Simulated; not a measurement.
# H2Pb (model cell, started as CdI2 type), mode at Γ of 310.3i cm⁻¹, pattern of space group no. 5: energy from the parent against largest atomic shift, fitted and tested on a withheld row

System: H2Pb (model cell, started as CdI2 type), mode at Γ of 310.3i cm⁻¹, pattern of space group no. 5, 1 Pb and 2 H in the cell. Cell as run: a = 3.726, b = 3.726, c = 3.530 Å, angles 90.0, 90.0, 120.0°, 3 atoms. From the study “H2Pb (model cell, started as CdI2 type): following an unstable mode”.

Method: DFT r2SCAN, scalar-relativistic, plane waves, PAW. Settings shared by all rows: cutoff 500 eV, Methfessel-Paxton occupations, smearing width 0.15 eV. Each path keeps the symmetry of its pattern, so a lower phase may lie along a pattern not tried. Spin-orbit coupling is left out, which can matter for the heavy elements here. A phonon run warned that its eigensolver left some bands unconverged in a pass. The starting cell was built on a prototype and not taken from a measurement, so the phase need not exist.

Computed values, one withheld:

```
largest atomic shift (Å)  energy from the parent (meV/atom)
                       0                               0.00
                    0.04                              -0.19
                    0.08                                  ?
                    0.14                              -2.11
                    0.22                              -4.21
                    0.32                              -4.43
                    0.45                               6.14
```

**Question.** Choose a law, fit it, and give the withheld energy from the parent (largest atomic shift = 0.08 Å).

**Law.** Measured from the parent, where it is zero, the energy is expanded in even powers of the amplitude, as for a mode whose two signs are alike. In symbols, E = c2 u² + c4 u⁴ + c6 u⁶, with energy from the parent in meV/atom.

**Fit.** Least squares on 5 rows gives c2 = -126.59, c4 = 851.771 and c6 = -379.68.

```csv
largest atomic shift (Å),computed,fit,computed − fit
0.04,-0.19,-0.200,0.010
0.14,-2.11,-2.157,0.047
0.22,-4.21,-4.175,-0.035
0.32,-4.43,-4.439,0.009
0.45,6.14,6.141,-0.001
```

The quadratic term is negative, so the parent is unstable along this mode; the fit's minimum lies at u = 0.28 Å, 4.87 meV/atom down.

**Prediction.** At largest atomic shift = 0.08 Å the law predicts -0.775 meV/atom. The computed value is -0.74 meV/atom, 0.035 above the prediction. The row lies between fitted rows, so this is an interpolation. The miss is 1.3 times the rms residual of the fit, 0.027.

Measured cost of this study's runs, whether or not they are used above (r2SCAN, H2Pb, 3 atoms, cutoff 500 eV):

| run | k-mesh | q-mesh | hardware | runs | wall time |
| --- | --- | --- | --- | --- | --- |
| SCF | 6×6×4 | – | 4 threads of Arm Neoverse N1, shared host | 1 | 6.5 s |
| cell relaxation | 6×6×4 | – | 4 threads of Arm Neoverse N1, overloaded host | 1 | 1.9 min |
| cell relaxation | 12×12×12 | – | 4 threads of Arm Neoverse N1, overloaded host | 2 | 63 s to 1.8 min each |
| SCF | 12×12×12 | – | 4 threads of Arm Neoverse N1, overloaded host | 3 | 16 to 48 s each |
| DFPT phonons | 12×12×12 | – | 4 threads of Arm Neoverse N1, overloaded host | 1 | 8.1 min |
| DFPT phonons | 12×12×12 | 1×1×2 | 4 threads of Arm Neoverse N1, overloaded host | 1 | 15 min |
| SCF | 12×12×12 | – | 4 threads of Arm Neoverse N1, shared host | 14 | 6 to 68 s each |
| cell relaxation | 12×12×12 | – | 4 threads of Arm Neoverse N1, shared host | 1 | 7.4 min |
| cell relaxation | 12×12×10 | – | 4 threads of Arm Neoverse N1, shared host | 1 | 4.2 min |
| DFPT phonons | 12×12×10 | – | 4 threads of Arm Neoverse N1, shared host | 1 | 12 min |

[Logs are printed without paths, hosts, clocks, repeated set-up lines and the standing remarks that a program may print on its own settings, such as how far it seeks lower states.]

[Hosts, paths, dates, database ids (printed as entryN), source tags and the programs' standing remarks are cut or masked in the printed files.]
